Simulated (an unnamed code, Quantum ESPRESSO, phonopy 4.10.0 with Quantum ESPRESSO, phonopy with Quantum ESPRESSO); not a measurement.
**SnO2 (P-6m2): what a setting does to phonons from forces**

Wanted: convergence of finite-displacement phonons of SnO2 (P-6m2).

Main program and level: Quantum ESPRESSO 7.5; DFT LDA, plane waves, GBRV ultrasoft pseudopotentials (first level).

This is a report of a sequence of runs, with most program output left out.

### 1. Starting point

The cell holds 3 atoms: 1 Sn and 2 O. Cell: a = 3.320 Å, b = 3.320 Å, c = 20.000 Å, α = 90.0°, β = 90.0°, γ = 120.0°. Vacuum lies along c.

Structure file:

```cif
data_structure
_symmetry_space_group_name_H-M 'P 1'
_symmetry_Int_Tables_number 1
_cell_length_a 3.3200
_cell_length_b 3.3200
_cell_length_c 20.0000
_cell_angle_alpha 90.000
_cell_angle_beta 90.000
_cell_angle_gamma 120.000
_cell_volume 190.91
loop_
_atom_site_label
_atom_site_type_symbol
_atom_site_fract_x
_atom_site_fract_y
_atom_site_fract_z
_atom_site_occupancy
Sn1 Sn 0.33333 0.66667 0.50000 1
O2 O 0.66667 0.33333 0.56125 1
O3 O 0.66667 0.33333 0.43875 1
```

### 2. A first look

A cheap run with smearing and empty bands tells whether the crystal has a gap, which sets the smearing width and the k meshes later on.

This step: DFT LDA, scalar-relativistic, plane waves, PAW; PAW set soft_1 (unnamed code).

input.yaml reads:

```yaml
crystal:
  lattice:
    - [3.32, 0.0, 0.0]
    - [-1.66, 2.8752, 0.0]
    - [0.0, 0.0, 20.0]
  atoms:
    - { symbol: Sn, position: [0.333333, 0.666667, 0.5] }
    - { symbol: O, position: [0.666667, 0.333333, 0.56125] }
    - { symbol: O, position: [0.666667, 0.333333, 0.43875] }
kpoints:
  mp_grid: { grid: [6, 6, 1] }
hamiltonian:
  xc: lda
  pseudopotentials: { kind: paw, paw: { folder: soft_1 }, xc_functional: pbe }
scf:
  occupations: { method: gaussian, width: 0.1 }
output:
  forces: true
  stress: true
  eigenvalues: true
```

Started as:

```bash
dft run input.yaml --threads 4 --pin off --max-ram 9216MiB --backend cpu --events-out ev --progress --plain --runs-dir out
```

Elapsed: 1.2 s, on 4 threads of Intel Xeon at 2.70GHz, shared host; peak memory 0.39 GiB.

Worked out from the results:

- gap on the k-mesh: 0 eV
- area per atom: 3.182 Å²

No gap opens on this mesh, so smearing is kept.

### 3. The level's own cell, Quantum ESPRESSO LDA

A level has its own equilibrium cell, which is sought here. Plane waves with GBRV ultrasoft potentials: the basis doesn't move with the atoms and converges with the cutoff.

This step: DFT LDA, plane waves, GBRV ultrasoft pseudopotentials (Quantum ESPRESSO 7.5).

relax.py reads:

```python
import os
import numpy as np
from ase.io import read, write
from ase.calculators.espresso import Espresso, EspressoProfile
from ase.constraints import FixSymmetry
from ase.optimize import BFGS
from ase.filters import FrechetCellFilter

def calculator(label):
    return Espresso(profile=EspressoProfile(command='mpirun -n 4 pw.x -nk 4', pseudo_dir=os.path.abspath('pseudo')), directory=label,
                    pseudopotentials={'Sn': 'Sn.upf', 'O': 'O.upf'}, kpts=(15, 15, 1),
                    input_data=dict(ecutwfc=61.0, ecutrho=366.0, occupations='smearing', smearing='fd', degauss=0.00735, conv_thr=1e-10,
                                    mixing_beta=0.7, electron_maxstep=200, tprnfor=True, tstress=True, disk_io='none'))

atoms = read('POSCAR')
atoms.set_constraint(FixSymmetry(atoms, symprec=1e-3))
atoms.calc = calculator('relax')
opt = BFGS(FrechetCellFilter(atoms, mask=[1, 1, 0, 0, 0, 1]), trajectory='relax.traj')
if not opt.run(fmax=0.002, steps=80):
    raise RuntimeError('relaxation not converged')
print('cell', atoms.cell.cellpar().round(4), 'volume per atom', round(atoms.get_volume() / len(atoms), 4))
```

POSCAR reads:

```
Sn O 
 1.0000000000000000
     3.3199999999999998    0.0000000000000000    0.0000000000000000
    -1.6599999999999999    2.8752000000000000    0.0000000000000000
     0.0000000000000000    0.0000000000000000   20.0000000000000000
 Sn  O  
   1   2
Direct
  0.3333330000000000  0.6666670000000000  0.5000000000000000
  0.6666670000000001  0.3333330000000000  0.5612500000000001
  0.6666670000000001  0.3333330000000000  0.4387500000000000
```

Started as:

```bash
python relax.py
```

The steps of the relaxation:

| step | energy less that of the first step (eV) | largest force (eV/Å) | volume (Å³) |
| --- | --- | --- | --- |
| 1 | 0.0000 | 0.7814 | 190.91 |
| 2 | -0.1945 | 0.5384 | 186.28 |
| 3 | -0.7093 | 1.0492 | 163.02 |
| 4 | -0.7346 | 0.6892 | 162.60 |
| 5 | -0.7579 | 0.0424 | 159.96 |
| 6 | -0.7582 | 0.0045 | 160.39 |
| 7 | -0.7582 | 0.0000 | 160.33 |

| cell as run | before | after | change |
| --- | --- | --- | --- |
| a (Å) | 3.320 | 3.042 | -8.4 % |
| b (Å) | 3.320 | 3.042 | -8.4 % |

The atoms that moved most (Å, along periodic axes as changes of fractional coordinates times the final cell, across vacuum about the mean position):

| atom | dx | dy | dz | length |
| --- | --- | --- | --- | --- |
| O3 | 0.000 | 0.000 | 0.015 | 0.015 |
| O2 | 0.000 | 0.000 | -0.015 | 0.015 |

The relaxed structure:

```cif
data_structure
_symmetry_space_group_name_H-M 'P 1'
_symmetry_Int_Tables_number 1
_cell_length_a 3.0424
_cell_length_b 3.0424
_cell_length_c 20.0000
_cell_angle_alpha 90.000
_cell_angle_beta 90.000
_cell_angle_gamma 120.000
_cell_volume 160.33
loop_
_atom_site_label
_atom_site_type_symbol
_atom_site_fract_x
_atom_site_fract_y
_atom_site_fract_z
_atom_site_occupancy
Sn1 Sn 0.33333 0.66667 0.50000 1
O2 O 0.66667 0.33333 0.56051 1
O3 O 0.66667 0.33333 0.43949 1
```

Worked out from the results:

```
area per atom : 2.672 Å²
```

The cutoff is raised for this step, since the stress converges more slowly than the forces and a low one would shrink the cell.

### 4. Forces on displaced atoms, shift 0.02 Å

At the zone centre all cells move alike, so single atoms of the unit cell are moved, by 0.02 Å along the few directions that symmetry leaves unlike.

forces.py reads:

```python
import os
import numpy as np
from ase.io import read, write
from ase.calculators.espresso import Espresso, EspressoProfile
from glob import glob

def calculator(label):
    return Espresso(profile=EspressoProfile(command='mpirun -n 4 pw.x -nk 4', pseudo_dir=os.path.abspath('pseudo')), directory=label,
                    pseudopotentials={'Sn': 'Sn.upf', 'O': 'O.upf'}, kpts=(15, 15, 1),
                    input_data=dict(ecutwfc=45.0, ecutrho=270.0, occupations='smearing', smearing='fd', degauss=0.00735, conv_thr=1e-10,
                                    mixing_beta=0.7, electron_maxstep=200, tprnfor=True, tstress=False, disk_io='none'))

forces = []
for name in sorted(glob('POSCAR-*')):
    atoms = read(name, format='vasp')
    atoms.calc = calculator(name.replace('POSCAR', 'disp'))
    forces.append(atoms.get_forces())
    print(name, 'energy', round(atoms.get_potential_energy(), 6), 'eV  largest force', round(float(abs(forces[-1]).max()), 5), 'eV/A', flush=True)
np.save('forces.npy', np.array(forces))
```

POSCAR reads:

```
Sn O 
 1.0000000000000000
     3.0424375205384169    0.0000000000000000    0.0000000000000000
    -1.5212187852692083    2.6348281677794523    0.0000000000000000
     0.0000000000000000    0.0000000000000000   20.0000000000000000
 Sn  O  
   1   2
Direct
  0.3333333333333334  0.6666666666666666  0.5000000000000000
  0.6666666666666666  0.3333333333333334  0.5605088000000000
  0.6666666666666666  0.3333333333333334  0.4394912000000001
```

displace.py reads:

```python
import phonopy
from phonopy.interface.calculator import read_crystal_structure, write_supercells_with_displacements

cell, info = read_crystal_structure('POSCAR', interface_mode='vasp')
ph = phonopy.Phonopy(cell, supercell_matrix=[1, 1, 1], primitive_matrix='P')
ph.generate_displacements(distance=0.02, is_diagonal=False)
write_supercells_with_displacements('vasp', ph.supercell, ph.supercells_with_displacements)
ph.save('phonopy_disp.yaml')
print(len(ph.supercells_with_displacements), 'displaced supercells of', len(ph.supercell), 'atoms')
```

Started as:

```bash
python displace.py
python forces.py
```

The largest force components lie between 0.12 and 0.54 eV/Å. The forces are taken at 45 Ry, well under the cutoff of the relaxation, so they carry a larger basis error.

### 5. Force constants by phonopy, shift 0.02 Å

Forces over shifts give the constants, symmetry fills in the rest, and the drift of the forces is removed so that the acoustic modes vanish at Γ.

phonons.py reads:

```python
import numpy as np
import phonopy

ph = phonopy.load('phonopy_disp.yaml', produce_fc=False, is_nac=False)
f = np.load('forces.npy')
ph.forces = f - f.mean(axis=1, keepdims=True)
ph.produce_force_constants()
ph.symmetrize_force_constants()
ph.run_qpoints([[0, 0, 0]])
print('THz', np.round(ph.qpoints.frequencies[0], 3))
ph.set_irreps([0, 0, 0], degeneracy_tolerance=0.05)
ph.show_irreps()
```

Started as:

```bash
python phonons.py
```

Worked out from the results:

| Property | Result |
| --- | --- |
| highest optical zone-centre mode (no LO-TO term) | 646.4 cm⁻¹ |
| lowest optical zone-centre mode | 78.21 cm⁻¹ |

No LO-TO term; unit eigenvectors of the mass-weighted matrix. Modes at Γ, with each element's share of the kinetic energy:

| mode | frequency (cm⁻¹) | Sn % | O % |
| --- | --- | --- | --- |
| 1 | 0.0 | 79 | 21 |
| 2 | 0.0 | 79 | 21 |
| 3 | 0.0 | 79 | 21 |
| 4 | 78.2 | 0 | 100 |
| 5 | 78.2 | 0 | 100 |
| 6 | 358.1 | 21 | 79 |
| 7 | 358.1 | 21 | 79 |
| 8 | 537.5 | 21 | 79 |
| 9 | 646.4 | 0 | 100 |

Displacements in mode 5 (78.2 cm⁻¹), the largest set to 1:
```
Sn1  0.00  0.00  0.00
O2   0.27  1.00  0.00
O3  -0.27 -1.00  0.00
```

Displacements in mode 9 (646.4 cm⁻¹), the largest set to 1:
```
Sn1  0.00  0.00  0.00
O2   0.00  0.00 -1.00
O3   0.00  0.00  1.00
```

The lowest optical mode at Γ lies at 78 cm⁻¹.

### 6. Forces on displaced atoms, shift 0.001 Å

A small shift can drown in the noise of the forces and a large one picks up anharmonic terms, so the shift is scanned.

forces.py is that of step 4.

POSCAR is that of step 4.

displace.py: that of step 4 with these lines changed.

```diff
@@ -5,3 +5,3 @@
 ph = phonopy.Phonopy(cell, supercell_matrix=[1, 1, 1], primitive_matrix='P')
-ph.generate_displacements(distance=0.02, is_diagonal=False)
+ph.generate_displacements(distance=0.001, is_diagonal=False)
 write_supercells_with_displacements('vasp', ph.supercell, ph.supercells_with_displacements)
```

Started as:

```bash
python displace.py
python forces.py
```

The largest force components lie between 0.0059 and 0.026 eV/Å.

### 7. Force constants by phonopy, shift 0.001 Å

phonons.py is that of step 5.

Started as:

```bash
python phonons.py
```

The highest optical mode goes from 646.4 cm⁻¹ in the first run to 645.8 cm⁻¹ in the same cell.

### 8. Side by side: Quantum ESPRESSO LDA GBRV ultrasoft 45 (own cell), shift 0.02 A and Quantum ESPRESSO LDA GBRV ultrasoft 45, shift 0.001 A

Modes are matched by rank at each shared wavevector, so modes of unlike symmetry can be paired where their order differs.

Numbers from this step:

```yaml
root_mean_square_difference: 1.9 cm⁻¹
largest_difference: 4.48 cm⁻¹
```

Mode numbers are those of the first run; the acoustic modes at Γ are left out. Frequencies side by side, by row:

| q (reciprocal lattice) | mode | Quantum ESPRESSO LDA GBRV ultrasoft 45 (own cell), shift 0.02 A (cm⁻¹) | Quantum ESPRESSO LDA GBRV ultrasoft 45, shift 0.001 A (cm⁻¹) |
| --- | --- | --- | --- |
| 0 0 0 | 4 | 78.21 | 77.46 |
| 0 0 0 | 5 | 78.21 | 77.46 |
| 0 0 0 | 6 | 358.1 | 357.9 |
| 0 0 0 | 7 | 358.1 | 357.9 |
| 0 0 0 | 8 | 537.5 | 533 |
| 0 0 0 | 9 | 646.4 | 645.8 |

The largest difference on the solved modes is 4.5 cm⁻¹, 0.69 % of the first level's highest frequency, between 537 and 533 cm⁻¹ as paired by rank.

### 9. Forces on displaced atoms, shift 0.005 Å

forces.py is that of step 6.

POSCAR is that of step 6.

displace.py: that of step 6 with these lines changed.

```diff
@@ -5,3 +5,3 @@
 ph = phonopy.Phonopy(cell, supercell_matrix=[1, 1, 1], primitive_matrix='P')
-ph.generate_displacements(distance=0.001, is_diagonal=False)
+ph.generate_displacements(distance=0.005, is_diagonal=False)
 write_supercells_with_displacements('vasp', ph.supercell, ph.supercells_with_displacements)
```

Started as:

```bash
python displace.py
python forces.py
```

The largest force components lie between 0.030 and 0.13 eV/Å.

### 10. Force constants by phonopy, shift 0.005 Å

phonons.py is that of step 7.

Started as:

```bash
python phonons.py
```

The highest optical mode goes from 646.4 cm⁻¹ in the first run to 646.5 cm⁻¹ in the same cell.

### 11. The two compared: Quantum ESPRESSO LDA GBRV ultrasoft 45 (own cell), shift 0.02 A and Quantum ESPRESSO LDA GBRV ultrasoft 45, shift 0.005 A

Modes are paired by rank here, not by symmetry.

Numbers from this step:

```yaml
root_mean_square_difference: 0.74 cm⁻¹
largest_difference: 1.47 cm⁻¹
```

Mode numbers are those of the first run; the acoustic modes at Γ are left out. Frequencies side by side, by row:

| q (reciprocal lattice) | mode | Quantum ESPRESSO LDA GBRV ultrasoft 45 (own cell), shift 0.02 A (cm⁻¹) | Quantum ESPRESSO LDA GBRV ultrasoft 45, shift 0.005 A (cm⁻¹) |
| --- | --- | --- | --- |
| 0 0 0 | 4 | 78.21 | 77.47 |
| 0 0 0 | 5 | 78.21 | 77.47 |
| 0 0 0 | 6 | 358.1 | 358 |
| 0 0 0 | 7 | 358.1 | 358 |
| 0 0 0 | 8 | 537.5 | 539 |
| 0 0 0 | 9 | 646.4 | 646.5 |

The largest difference on the solved modes is 1.47 cm⁻¹, 0.23 % of the first level's highest frequency.

### 12. Displaced cells, shift 0.05 Å

forces.py is that of step 9.

POSCAR is that of step 9.

displace.py: that of step 9 with these lines changed.

```diff
@@ -5,3 +5,3 @@
 ph = phonopy.Phonopy(cell, supercell_matrix=[1, 1, 1], primitive_matrix='P')
-ph.generate_displacements(distance=0.005, is_diagonal=False)
+ph.generate_displacements(distance=0.05, is_diagonal=False)
 write_supercells_with_displacements('vasp', ph.supercell, ph.supercells_with_displacements)
```

Started as:

```bash
python displace.py
python forces.py
```

The largest force components lie between 0.30 and 1.3 eV/Å.

### 13. Force constants by phonopy, shift 0.05 Å

phonons.py is that of step 10.

Started as:

```bash
python phonons.py
```

The highest optical mode goes from 646.4 cm⁻¹ in the first run to 646.4 cm⁻¹ in the same cell.

### 14. Side by side: Quantum ESPRESSO LDA GBRV ultrasoft 45 (own cell), shift 0.02 A and Quantum ESPRESSO LDA GBRV ultrasoft 45, shift 0.05 A

Worked out from the results:

- root-mean-square difference: 1.67 cm⁻¹
- largest difference: 2.87 cm⁻¹

Mode numbers are those of the first run; the acoustic modes at Γ are left out. Frequencies side by side, by row:

| q (reciprocal lattice) | mode | Quantum ESPRESSO LDA GBRV ultrasoft 45 (own cell), shift 0.02 A (cm⁻¹) | Quantum ESPRESSO LDA GBRV ultrasoft 45, shift 0.05 A (cm⁻¹) |
| --- | --- | --- | --- |
| 0 0 0 | 4 | 78.21 | 81.08 |
| 0 0 0 | 5 | 78.21 | 81.08 |
| 0 0 0 | 6 | 358.1 | 358.4 |
| 0 0 0 | 7 | 358.1 | 358.4 |
| 0 0 0 | 8 | 537.5 | 537.3 |
| 0 0 0 | 9 | 646.4 | 646.4 |

The largest difference on the solved modes is 2.9 cm⁻¹, 0.44 % of the first level's highest frequency.

### 15. Forces on displaced atoms, shift 0.1 Å

forces.py is that of step 12.

POSCAR is that of step 12.

displace.py: that of step 12 with these lines changed.

```diff
@@ -5,3 +5,3 @@
 ph = phonopy.Phonopy(cell, supercell_matrix=[1, 1, 1], primitive_matrix='P')
-ph.generate_displacements(distance=0.05, is_diagonal=False)
+ph.generate_displacements(distance=0.1, is_diagonal=False)
 write_supercells_with_displacements('vasp', ph.supercell, ph.supercells_with_displacements)
```

Started as:

```bash
python displace.py
python forces.py
```

The largest force components lie between 0.60 and 2.7 eV/Å.

### 16. From forces to phonons, shift 0.1 Å

phonons.py is that of step 13.

Started as:

```bash
python phonons.py
```

The highest optical mode goes from 646.4 cm⁻¹ in the first run to 646.3 cm⁻¹ in the same cell.

### 17. Side by side: Quantum ESPRESSO LDA GBRV ultrasoft 45 (own cell), shift 0.02 A and Quantum ESPRESSO LDA GBRV ultrasoft 45, shift 0.1 A

Worked out from the results:

- root-mean-square difference: 7.49 cm⁻¹
- largest difference: 12.84 cm⁻¹

Mode numbers are those of the first run; the acoustic modes at Γ are left out. Frequencies side by side, by row:

| q (reciprocal lattice) | mode | Quantum ESPRESSO LDA GBRV ultrasoft 45 (own cell), shift 0.02 A (cm⁻¹) | Quantum ESPRESSO LDA GBRV ultrasoft 45, shift 0.1 A (cm⁻¹) |
| --- | --- | --- | --- |
| 0 0 0 | 4 | 78.21 | 91.05 |
| 0 0 0 | 5 | 78.21 | 91.05 |
| 0 0 0 | 6 | 358.1 | 359.7 |
| 0 0 0 | 7 | 358.1 | 359.7 |
| 0 0 0 | 8 | 537.5 | 536.1 |
| 0 0 0 | 9 | 646.4 | 646.3 |

The largest difference on the solved modes is 12.8 cm⁻¹, 2.0 % of the first level's highest frequency, between 78 and 91 cm⁻¹ as paired by rank.

### 18. Forces on displaced atoms, shift 0.2 Å

forces.py is that of step 15.

POSCAR is that of step 15.

displace.py: that of step 15 with these lines changed.

```diff
@@ -5,3 +5,3 @@
 ph = phonopy.Phonopy(cell, supercell_matrix=[1, 1, 1], primitive_matrix='P')
-ph.generate_displacements(distance=0.1, is_diagonal=False)
+ph.generate_displacements(distance=0.2, is_diagonal=False)
 write_supercells_with_displacements('vasp', ph.supercell, ph.supercells_with_displacements)
```

Started as:

```bash
python displace.py
python forces.py
```

The largest force components lie between 1.2 and 5.3 eV/Å.

### 19. Force constants by phonopy, shift 0.2 Å

phonons.py is that of step 16.

Started as:

```bash
python phonons.py
```

The highest optical mode goes from 646.4 cm⁻¹ in the first run to 645.6 cm⁻¹ in the same cell.

### 20. Side by side: Quantum ESPRESSO LDA GBRV ultrasoft 45 (own cell), shift 0.02 A and Quantum ESPRESSO LDA GBRV ultrasoft 45, shift 0.2 A

Numbers from this step:

```yaml
root_mean_square_difference: 25.94 cm⁻¹
largest_difference: 44.23 cm⁻¹
```

Mode numbers are those of the first run; the acoustic modes at Γ are left out. Frequencies side by side, by row:

| q (reciprocal lattice) | mode | Quantum ESPRESSO LDA GBRV ultrasoft 45 (own cell), shift 0.02 A (cm⁻¹) | Quantum ESPRESSO LDA GBRV ultrasoft 45, shift 0.2 A (cm⁻¹) |
| --- | --- | --- | --- |
| 0 0 0 | 4 | 78.21 | 122.4 |
| 0 0 0 | 5 | 78.21 | 122.4 |
| 0 0 0 | 6 | 358.1 | 364.7 |
| 0 0 0 | 7 | 358.1 | 364.7 |
| 0 0 0 | 8 | 537.5 | 531.5 |
| 0 0 0 | 9 | 646.4 | 645.6 |

The largest difference on the solved modes is 44.2 cm⁻¹, 6.8 % of the first level's highest frequency, between 78 and 122 cm⁻¹ as paired by rank.

### 21. All levels side by side

Results are set side by side.

Optical modes at the zone centre, no LO-TO term. Levels:

| level | volume (Å³/atom) | highest (cm⁻¹) | median (cm⁻¹) | lowest optical (cm⁻¹) | imaginary modes |
| --- | --- | --- | --- | --- | --- |
| Quantum ESPRESSO LDA GBRV ultrasoft 45 (own cell), shift 0.02 A | 53.44 | 646.4 | 358.1 | 78.2 | 0 |
| Quantum ESPRESSO LDA GBRV ultrasoft 45, shift 0.001 A | 53.44 | 645.8 | 357.9 | 77.5 | 0 |
| Quantum ESPRESSO LDA GBRV ultrasoft 45, shift 0.005 A | 53.44 | 646.5 | 358 | 77.5 | 0 |
| Quantum ESPRESSO LDA GBRV ultrasoft 45, shift 0.05 A | 53.44 | 646.4 | 358.4 | 81.1 | 0 |
| Quantum ESPRESSO LDA GBRV ultrasoft 45, shift 0.1 A | 53.44 | 646.3 | 359.7 | 91 | 0 |
| Quantum ESPRESSO LDA GBRV ultrasoft 45, shift 0.2 A | 53.44 | 645.6 | 364.7 | 122.4 | 0 |

The highest mode spans 645.6 to 646.5 cm⁻¹ over the rows.

### 22. Outcome

```yaml
space_group_after_relaxation: P-6m2
highest_and_lowest_optical_mode_quantum_espresso_lda_gbrv_ultrasoft_45_own_cell_shift_0p02_a: 646 and 78 cm⁻¹
highest_and_lowest_optical_mode_quantum_espresso_lda_gbrv_ultrasoft_45_shift_0p001_a: 646 and 78 cm⁻¹
highest_and_lowest_optical_mode_quantum_espresso_lda_gbrv_ultrasoft_45_shift_0p005_a: 646 and 78 cm⁻¹
highest_and_lowest_optical_mode_quantum_espresso_lda_gbrv_ultrasoft_45_shift_0p05_a: 646 and 81 cm⁻¹
highest_and_lowest_optical_mode_quantum_espresso_lda_gbrv_ultrasoft_45_shift_0p1_a: 646 and 91 cm⁻¹
highest_and_lowest_optical_mode_quantum_espresso_lda_gbrv_ultrasoft_45_shift_0p2_a: 646 and 122 cm⁻¹
highest_optical_zone_centre_mode_no_lo_to_term_first_level: 646.4 cm⁻¹
```

In words: Of the settings tried, shift 0.001 Å, shift 0.005 Å and shift 0.05 Å hold all modes within 6 cm⁻¹ of the first run, whose highest mode lies at 646 cm⁻¹. With Quantum ESPRESSO LDA the optical modes of SnO2 at the zone centre run from 78 to 646 cm⁻¹, so it is stable at Γ. The rows at large shifts hold anharmonic terms. No row of the table has an imaginary mode at the zone centre; other wavevectors were not solved. Against the first run, shift 0.005 Å comes nearest (1.5 cm⁻¹ at most) and shift 0.2 Å is farthest (44.2 cm⁻¹). The first run is the reference of this series, not a converged limit; all members share its relaxed cell. Only the limit of small shifts gives harmonic frequencies; anharmonic terms grow as the square of the shift, soonest in soft modes. Linewidths and thermal expansion are left out. The sheet is repeated along c with vacuum between and no cut of the Coulomb interaction. The functional closes or nearly closes the gap here, so the crystal was run with smearing as for a metal, whatever it is in nature. The unnamed code's run uses PAW files made for PBE under another functional. The sheet was typed on a prototype.

[Host names and launcher messages were left out of these logs when they were recorded.]

[Logs are printed without paths, hosts, clocks, repeated set-up lines and the standing remarks that a program may print on its own settings, such as how far it seeks lower states.]

[Hosts, paths, dates, database ids (printed as entryN), source tags and the programs' standing remarks are cut or masked in the printed files.]
